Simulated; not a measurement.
# BeSi2 (built on the sites of a database entry of CaSi2): phonon inputs changed

Aim: a phonon run on BeSi2 (built on the sites of a database entry of CaSi2) at the usual settings, then tests of other inputs against it.

Main program and level: unnamed code; DFT PBEsol, scalar-relativistic, plane waves, PAW.

The structure was built from a prototype and need not be the compound's stable phase.

**1. Set-up**

Symmetry: P-3m1, No. 164, trigonal system. The conventional cell has a = 2.782 Å, b = 2.782 Å, c = 5.533 Å, α = 90.00°, β = 90.00°, γ = 120.00°. Be has 6 Si at 2.38 Å nearest. Si has 3 Be at 2.38 Å and 3 Si at 2.57 Å nearest. Farther neighbours are not listed.

**2. Linear response at the zone centre**

The cell comes from relaxations at this level that are not shown. The zone centre comes first: it holds the modes that light can see, as far as symmetry allows. No field response is asked, since the mesh shows no gap.

Contents of input.yaml:

```yaml
crystal:
  lattice:
    - [2.7820321755, 0.0, 0.0]
    - [-1.3910160877, 2.4093105381, 0.0]
    - [0.0, 0.0, 5.5325386777]
  atoms:
    - { symbol: Be, position: [0.0, 0.0, 0.0] }
    - { symbol: Si, position: [0.3333333333, 0.6666666667, 0.3184987978] }
    - { symbol: Si, position: [0.6666666667, 0.3333333333, 0.6815012022] }
kpoints:
  mp_grid: { grid: [15, 15, 8] }
hamiltonian:
  xc: pbesol
scf:
  occupations: { method: methfessel_paxton, width: 0.15 }
output:
  eigenvalues: true
phonons:
  method: dfpt
```

Run with:

```bash
$ dft run input.yaml --threads 4 --pin off --max-ram 7168MiB --backend cpu --events-out ev --progress --plain --runs-dir out
```

Numbers of over 12 decimals in the logs are rounded to 6 here.

The program printed:

```text
Engine: dft, aarch64-unknown-linux-gnu
Pseudopotentials: kind: paw
Pseudopotential: Be, paw, valence charge 2, recommended cutoff 420 eV (normal), Be.paw
Pseudopotential: Si, paw, valence charge 4, recommended cutoff 420 eV (normal), Si.paw
Functional definition: PBEsol
  exchange = pbesol_x
  correlation = pbesol_c
Crystal: 3 atoms, lattice volume = 37.083 Å³
Basis set: ecut = 420 eV, 739 PW (Γ), exchange–correlation on 40×40×80 points (8 copies of the dense FFT grid, shifted against one another)
Bands: 9, of which v1, the nominal top of the filled ones, is band 5 counted from 1 (4 counted from 0)
Symmetry: 12 space group operations
k-points: 488 of 1800 (irreducible under 2 space group operations, time reversal used)
Non-local potential: Be, projectors of the file, l = 0: 2, l = 1: 2, l = 2: 1
Non-local potential: Si, projectors of the file, l = 0: 2, l = 1: 2, l = 2: 2
PAW form: soft (Blöchl's): semilocal exchange-correlation on the pseudo side does not see the compensation charge
PAW frozen core: Be, regenerated for the run's functional, and the local potential with it (the file was generated under x = pbe(κ = 0.804, μ = 0.219515), c = pbe(β = 0.066725))
PAW frozen core: Si, regenerated for the run's functional, and the local potential with it (the file was generated under x = pbe(κ = 0.804, μ = 0.219515), c = pbe(β = 0.066725))
PAW one-centre angular grid: Be, 110 points (default); XC on 64 Gauss nodes
PAW one-centre angular grid: Si, 110 points (default); XC on 64 Gauss nodes
Initial density: superposition of atomic densities (neutral atoms: chi_scale 0, normalization atom), corrected by the library's trained network
Initial wavefunctions: pseudopotential atomic-orbital guess
Functional: x = pbesol(κ = 0.804, μ = 0.123457), c = pbesol(β = 0.046)
SCF iter   1: F=—  HF=-1332.162848 eV  |F-HF|=—  |Δ(HF+E_count)|=         —  Δρ=2.29e-3  dr2=1.72e-3  ethr=1.77e-3  ⟨swp⟩=5.1  Hψ=33435  notcnv=0
preconditioner: auto → none  [metal: Δε(μ)=0.025 eV  Ē_g=9.156 eV  σ=0.150 eV  W_gap=0.14  n_scr=2 (ndim 8)  ℏωp=19.3 eV  f_vac=0.000  D(μ)=0.89/eV (n_scr^D=2)  sad-step TF]
SCF iter   2: F=—  HF=-1332.162633 eV  |F-HF|=—  |Δ(HF+E_count)|=   2.14e-4  S|Δr|=    0.00e0  Δρ=1.37e-3  dr2=6.71e-4  ethr=1.72e-5  ⟨swp⟩=1.6  Hψ=8835  notcnv=0
SCF iter   3: F=—  HF=-1332.162700 eV  |F-HF|=—  |Δ(HF+E_count)|=   6.67e-5  S|Δr|=    0.00e0  Δρ=7.12e-4  dr2=1.20e-3  ethr=6.71e-6  ⟨swp⟩=2.5  Hψ=6513  notcnv=0
SCF iter   4: F=—  HF=-1332.162453 eV  |F-HF|=—  |Δ(HF+E_count)|=   2.47e-4  S|Δr|=    0.00e0  Δρ=1.23e-4  dr2=1.95e-5  ethr=6.71e-6  ⟨swp⟩=2.0  Hψ=5459  notcnv=0
SCF iter   5: F=—  HF=-1332.162449 eV  |F-HF|=—  |Δ(HF+E_count)|=   3.71e-6  S|Δr|=    0.00e0  Δρ=3.03e-5  dr2=1.27e-6  ethr=1.95e-7  ⟨swp⟩=2.0  Hψ=5523  notcnv=0
SCF iter   6: F=—  HF=-1332.162449 eV  |F-HF|=—  |Δ(HF+E_count)|=   3.87e-7  S|Δr|=    0.00e0  Δρ=1.52e-5  dr2=3.85e-7  ethr=1.27e-8  ⟨swp⟩=1.0  Hψ=4244  notcnv=0
SCF iter   7: F=—  HF=-1332.162449 eV  |F-HF|=—  |Δ(HF+E_count)|=   7.90e-8  S|Δr|=    0.00e0  Δρ=1.92e-6  dr2=5.58e-9  ethr=3.85e-9  ⟨swp⟩=1.9  Hψ=5244  notcnv=0
SCF iter   8: F=-1332.162449 eV  HF=-1332.162449 eV  |F-HF|=2.27e-13  |Δ(HF+E_count)|=  9.42e-10  S|Δr|=    0.00e0  Δρ=8.88e-8  dr2=1.80e-12  ethr=1.00e-12  ⟨swp⟩=5.9  Hψ=23401  notcnv=0
SCF 1 converged in 8 iterations: F = -1332.162449 eV  dr2 = 1.80e-12
  greatest PAW one-centre occupation: 0.662 electrons in one spin orbital (limit 2), on the Si atom at site 2 (counted from 0), in its partial waves of l = 0
DFPT response loops at Γ: preconditioner auto → Kerker (q_TF=auto, 2.193 Å⁻¹) (partly filled bands, converged f_vac=0.000); β = 1.00, the filter's whole step (`scf.mixing.beta` (0.50) is not read by the response loops under this deck's `scf.mixing.preconditioner`; to damp them name `kerker` or `kerker_dos`, under which they read `scf.mixing.beta`, and type it under 1.00, their step now; both keys bind the ground state too); Broyden in place of MSR1
SCF converged after 8 iterations
Stability not checked: this state was not tested for a lower state beside it, because cold or Methfessel-Paxton smearing, or corrected tetrahedra, fill the levels in a way that the test cannot read (fill_not_monotonic; see scf.lower_state_search)
Free energy (F): -1332.162449 eV
Harris-Foulkes:  -1332.162449 eV  (|F-HF|=2.27e-13)
Internal energy: -1332.162815 eV  (E = F + TS)
E sigma→0 (E₀):  -1332.162540 eV
Entropy (-TS):   0.000367 eV (0.122 meV/atom)
Fermi energy:    10.085833 eV
--- Per-component energies (eV) ---
  E_band       = 44.408423
  E_kinetic    = 103.634113
  E_local      = -0.720336  (includes V_loc(G=0)·N_el)
  E_nonlocal   = 55.356897
  E_hartree    = 4.390955
  E_xc         = -131.128449
  E_vxc        = -117.234389  (∫ρ·V_xc dr)
  E_paw        = -1054.146765  (= ΣΔE_a)
  E_vpaw       = -5.409781  (= ΣTr[D̂ρ^β])
  E_aug_tail   = 0.000012  (compensation charges beyond the density's cutoff)
  E_ewald      = -309.621894
  E_core_change = 0.072653  (= ΣΔE_core)
  E_smearing   = 0.000367  (= −TS)
  E_closure    = 0.000000  (closes the sum)
  Σ components = -1332.162449   (vs F -1332.162449, Δ=0.00e0)
--- Band table (eV; the first three rows and the last of 488) ---
  k-point 0: bands = ["-4.1857", "-0.1074", "1.9856", "13.2063", "15.1556", "17.4271", "17.4271", "17.5433", "17.5433"]
  k-point 1: bands = ["-4.1423", "-0.4536", "2.4695", "11.9970", "16.4630", "17.4209", "17.4209", "17.6372", "17.6372"]
  k-point 2: bands = ["-4.0247", "-1.0487", "3.4737", "10.2891", "17.4418", "17.4418", "17.8688", "17.8688", "18.4595"]
  k-point 487: bands = ["-0.1521", "3.4613", "5.8814", "6.1884", "7.7852", "10.0870", "10.7495", "12.6663", "13.8717"]
--- Phonons (Γ-DFPT): 4 representative perturbations + reference, on 488 of 1800 k-points (Σ response iterations 11) ---
  k mesh reduced under 2 symmetry operations, with k and −k counted as one. Each operation leaves every solved perturbation unchanged. A smaller set is not used because it would not reduce the number of displacements times k-points to solve
  ASR residual: 1.146e-4 → 0.000e0 eV/Å²; symmetrization residual: 4.355e-7 eV/Å²
  ASR residual per site (eV/Å²): 1.15e-4 3.64e-5 3.64e-5
  Γ frequencies (cm⁻¹): 0.00 0.00 0.00 146.89 146.89 296.74 296.74 367.74 493.19
  non-analytic LO–TO correction: not included (Born effective charges unavailable; polar crystals: no LO–TO splitting at Γ)
```

Elapsed: 15 s, on 4 threads of Arm Neoverse V1, shared host; peak memory 0.83 GiB.

Reading the cycles: dr2 is the Hartree energy of the density residual (eV), the measure of convergence; HF is the Harris–Foulkes estimate of the energy, which meets the free energy F at convergence.

Numbers from this step:

```
volume per atom                                         : 12.36 Å³
gap on the k-mesh                                       : 0 eV
sum-rule residual before enforcement                    : 1.15e-4 eV/Å²
point group                                             : -3m
highest optical mode at the zone centre (no LO-TO term) : 493.2 cm⁻¹
lowest optical zone-centre mode                         : 146.9 cm⁻¹
```

Patterns of degenerate modes are one choice out of their space. The modes at Γ (shares of kinetic energy by element, %):

| mode | frequency (cm⁻¹) | symmetry | Be % | Si % |
| --- | --- | --- | --- | --- |
| 1 | 0.0 | acoustic | 14 | 86 |
| 2 | 0.0 | acoustic | 14 | 86 |
| 3 | 0.0 | acoustic | 14 | 86 |
| 4 | 146.9 | Eg | 0 | 100 |
| 5 | 146.9 | Eg | 0 | 100 |
| 6 | 296.7 | Eu | 86 | 14 |
| 7 | 296.7 | Eu | 86 | 14 |
| 8 | 367.7 | A1g | 0 | 100 |
| 9 | 493.2 | A2u | 86 | 14 |

Displacements in mode 4 (146.9 cm⁻¹), the largest set to 1:
```
Be1  0.00  0.00  0.00
Si2  0.35 -1.00  0.00
Si3 -0.35  1.00  0.00
```

Displacements in mode 9 (493.2 cm⁻¹), the largest set to 1:
```
Be1  0.00  0.00  1.00
Si2  0.00  0.00 -0.16
Si3  0.00  0.00 -0.16
```

Before it was imposed, the acoustic sum rule was missed by 1.1e-4 eV/Å². Small misses are needed for a sound result but don't prove that mesh and cutoff are converged. The lowest optical mode is real, 147 cm⁻¹.

**3. The dispersion**

Stability and thermal properties need the whole zone. Linear response on a 3×3×2 q mesh gives force constants as far as a supercell of that size would.

input.yaml, as its differences from that of step 2:

```diff
@@ -19 +19,9 @@
   method: dfpt
+  qmesh: [3, 3, 2]
+  temperatures: { t_max: 1000, t_step: 50 }
+  qpath:
+    path:
+      - [[0.0, 0.0, 0.0], [0.5, 0.0, 0.0], [0.33333333, 0.33333333, 0.0], [0.0, 0.0, 0.0], [0.0, 0.0, 0.5], [0.5, 0.0, 0.5], [0.33333333, 0.33333333, 0.5], [0.0, 0.0, 0.5]]
+      - [[0.5, 0.0, 0.5], [0.5, 0.0, 0.0]]
+      - [[0.33333333, 0.33333333, 0.5], [0.33333333, 0.33333333, 0.0]]
+    npoints: 10
```

The program printed:

```text
Warning: phonons: the dynamical matrix that this run interpolates holds no multipole term above the dipole-dipole one, and a site of this crystal is no centre of inversion, so its interpolated transverse optical and acoustic branches and sound speeds can stay off near Gamma, and the density of states and the thermodynamics with them. What a run solves at a wave vector of phonons.qpoints, Gamma apart, where the deck admits one, is free of this, and under fd what a larger phonons.supercell samples
[...]
Crystal: 3 atoms, lattice volume = 37.083 Å³
Basis set: ecut = 420 eV, 739 PW (Γ), exchange–correlation on 40×40×80 points (8 copies of the dense FFT grid, shifted against one another)
Bands: 9, of which v1, the nominal top of the filled ones, is band 5 counted from 1 (4 counted from 0)
Symmetry: 12 space group operations
k-points: 192 of 1800
[...]
SCF iter   1: F=—  HF=-1332.162850 eV  |F-HF|=—  |Δ(HF+E_count)|=         —  Δρ=2.29e-3  dr2=1.72e-3  ethr=1.77e-3  ⟨swp⟩=5.2  Hψ=13210  notcnv=0
[...]
SCF iter   8: F=-1332.162449 eV  HF=-1332.162449 eV  |F-HF|=1.36e-12  |Δ(HF+E_count)|=  8.67e-10  S|Δr|=    0.00e0  Δρ=8.58e-8  dr2=1.94e-12  ethr=1.00e-12  ⟨swp⟩=6.0  Hψ=9286  notcnv=0
SCF 1 converged in 8 iterations: F = -1332.162449 eV  dr2 = 1.94e-12
[...]
iter 1 solved again at ethr=1.99e-7 eV; its pass at ethr=3.10e-3 eV (dr2=1.99e-5 eV) is discarded
SCF iter   1: F=—  HF=-1332.162448 eV  |F-HF|=—  |Δ(HF+E_count)|=         —  Δρ=2.03e-7  dr2=1.52e-11  ethr=1.99e-7  ⟨swp⟩=3.1  Hψ=18158  notcnv=0
eigensolver tolerance schedule: the retry pair's looser diagonalisation over-reported the residual by 1303532.75 of it (diagonalisation noise at an unbounded share of the residual, at the tolerance the schedule requests for it); recorded, not acted on — ethr = c·dr2/N_el stays at c = 1.0e-1
[...]
SCF iter   2: F=—  HF=-1332.162449 eV  |F-HF|=—  |Δ(HF+E_count)|=   4.54e-7  S|Δr|=    0.00e0  Δρ=1.42e-7  dr2=2.45e-11  ethr=1.00e-12  ⟨swp⟩=3.1  Hψ=3477  notcnv=0
SCF iter   3: F=-1332.162449 eV  HF=-1332.162449 eV  |F-HF|=4.55e-13  |Δ(HF+E_count)|=  4.77e-12  S|Δr|=    0.00e0  Δρ=7.68e-8  dr2=1.43e-12  ethr=1.00e-12  ⟨swp⟩=1.3  Hψ=4610  notcnv=0
SCF 2 converged in 3 iterations: F = -1332.162449 eV  dr2 = 1.43e-12
phonons: the bands overlap, so this run is a metal and interpolates without the dipole-dipole term. If the crystal is really an insulator or semiconductor, its LO-TO splitting is missing
NSCF: frozen V_eff on 192 k-points
WARN: eigensolver did not converge in 13 slots of this pass, the one above among them; of largest residual over every band (k=28): 1 band(s) unlocked (lowest unlocked band 8, counted from 0; max residual 6.48e-2 eV among the unlocked bands, 6.48e-2 eV over every band); of lowest unlocked band (k=10): band 8
[...]
DFPT response loops at q = (0, 0, 0) (fractional): preconditioner auto → Kerker (q_TF=auto, 2.193 Å⁻¹) (partly filled bands, converged f_vac=0.000); β = 1.00, the filter's whole step (`scf.mixing.beta` (0.50) is not read by the response loops under this deck's `scf.mixing.preconditioner`; to damp them name `kerker` or `kerker_dos`, under which they read `scf.mixing.beta`, and type it under 1.00, their step now; both keys bind the ground state too); Broyden in place of MSR1
[...]
SCF converged after 8 iterations
[...]
Free energy (F): -1332.162449 eV
[...]
Internal energy: -1332.162815 eV  (E = F + TS)
E sigma→0 (E₀):  -1332.162540 eV
Entropy (-TS):   0.000367 eV (0.122 meV/atom)
Fermi energy:    10.085833 eV
[...]
--- Band table (eV; the first three rows and the last of 192) ---
[...]
--- Phonons (Γ-DFPT): 4 representative perturbations + reference (Σ response iterations 10) ---
  ASR residual: 1.163e-4 → 0.000e0 eV/Å²; symmetrization residual: 2.832e-8 eV/Å²
  ASR residual per site (eV/Å²): 1.16e-4 3.52e-5 3.52e-5
  Γ frequencies (cm⁻¹): 0.00 0.00 0.00 146.89 146.89 296.74 296.74 367.74 493.19
--- Phonons (arbitrary-q DFPT): 6 irreducible q on the 3×3×2 mesh ---
  q = [0.0000, 0.0000, 0.0000] (star 1, of the zone-centre solve; hermiticity 6.50e-9, symmetrization 3.82e-12): 0.00 0.00 0.00 146.89 146.89 296.74 296.74 367.74 493.19
  q = [0.0000, 0.0000, -0.5000] (star 1, 4 solved perturbations in 1360 linear systems a pass and spin channel, the states on 488 of 1800 k-point pairs; hermiticity 1.36e-8, symmetrization 4.00e-11): 40.75 40.75 110.98 110.98 208.37 218.27 267.18 267.18 495.99
  q = [0.0000, 0.3333, 0.0000] (star 6, 6 solved perturbations on 960 of 1800 k-point pairs; hermiticity 1.36e-8, symmetrization 7.71e-11): -87.89 48.82 118.48 156.80 213.43 227.42 227.60 365.55 466.15
[...]
sum rule: each row above includes the acoustic sum rule's correction from the zone centre's row sums; it moved no ω² by more than (1.87 cm⁻¹)²
  mesh force constants: q→R imaginary residual 0.00e0; ASR residual 1.163e-4 → 0.000e0 eV/Å²; symmetrization residual 1.332e-15 eV/Å²
  interpolated dispersion: 93 rows × 9 modes
  density of states and harmonic sums: on the 27×27×12 q-mesh, interpolated from the force constants of a 3×3×2 supercell (no non-analytic term)
  largest difference from the sums on the solved wave vectors: F 4.77e-2 eV, S 6.02e-5 and C_V 1.97e-5 eV/K
  zero-point energy: 0.114351 eV/cell   skipped modes (ω ≤ 0): 1250, of them read as no rigid motion or as one in doubt: 1247 (1.534e0 modes/cell left out, lowest -175.44 cm⁻¹)   left out of the sums: 1.71e-1 of the cell's modes: C_V's classical limit lies that fraction below 3 k_B per atom; for a crystal, a wire or a layer, F and S can be off by more, and a phonons.interpolated_qmesh denser along its periods is the remedy for the sampling
```

The job ended after 2.2 min (4 threads; peak memory 1.1 GiB; 7.6 min of CPU time).

This step gave:

* sum-rule residual before enforcement: 1.16e-4 eV/Å²
* lowest frequency on the path: -175.6 cm⁻¹
* highest frequency on the path or at a solved wavevector: 496 cm⁻¹
* lowest mode on the q mesh (acoustic modes at Γ apart): -162.1 cm⁻¹

Frequencies (cm⁻¹) solved at each irreducible wavevector; negative means imaginary. Frequencies by wavevector, by row:

| q in reciprocal lattice units | star | mode 1 | mode 2 | mode 3 | mode 4 | mode 5 | mode 6 | mode 7 | mode 8 | mode 9 |
| --- | --- | --- | --- | --- | --- | --- | --- | --- | --- | --- |
| 0 0 0 | 1 | 0 | 0 | 0 | 146.9 | 146.9 | 296.7 | 296.7 | 367.7 | 493.2 |
| 0 0 -0.5 | 1 | 40.8 | 40.8 | 111 | 111 | 208.4 | 218.3 | 267.2 | 267.2 | 496 |
| 0 0.3333 0 | 6 | -87.9 | 48.8 | 118.5 | 156.8 | 213.4 | 227.4 | 227.6 | 365.6 | 466.1 |
| 0 0.3333 -0.5 | 6 | -129.7 | -39.5 | 99.8 | 132.6 | 236.7 | 252.7 | 297.5 | 324.9 | 474.5 |
| 0.3333 0.3333 0 | 2 | -162.1 | -162.1 | 68.6 | 269.4 | 269.4 | 272.2 | 299.5 | 299.5 | 452.1 |
| 0.3333 0.3333 -0.5 | 2 | 34.3 | 34.3 | 156 | 165.7 | 165.7 | 217.5 | 342.7 | 342.7 | 465.1 |

Symmetry leaves 6 wavevectors to solve. The lowest mode among them, the acoustic zeros apart, lies at q = (0.333, 0.333, 0) and is imaginary, 162.1i cm⁻¹, so the energy falls along it. Between them the interpolated path dips to 176i cm⁻¹.

[end of part 1 of 2]

[Logs are printed without paths, hosts, clocks, repeated set-up lines and the standing remarks that a program may print on its own settings, such as how far it seeks lower states.]

[Hosts, paths, dates, database ids (printed as entryN), source tags and the programs' standing remarks are cut or masked in the printed files.]
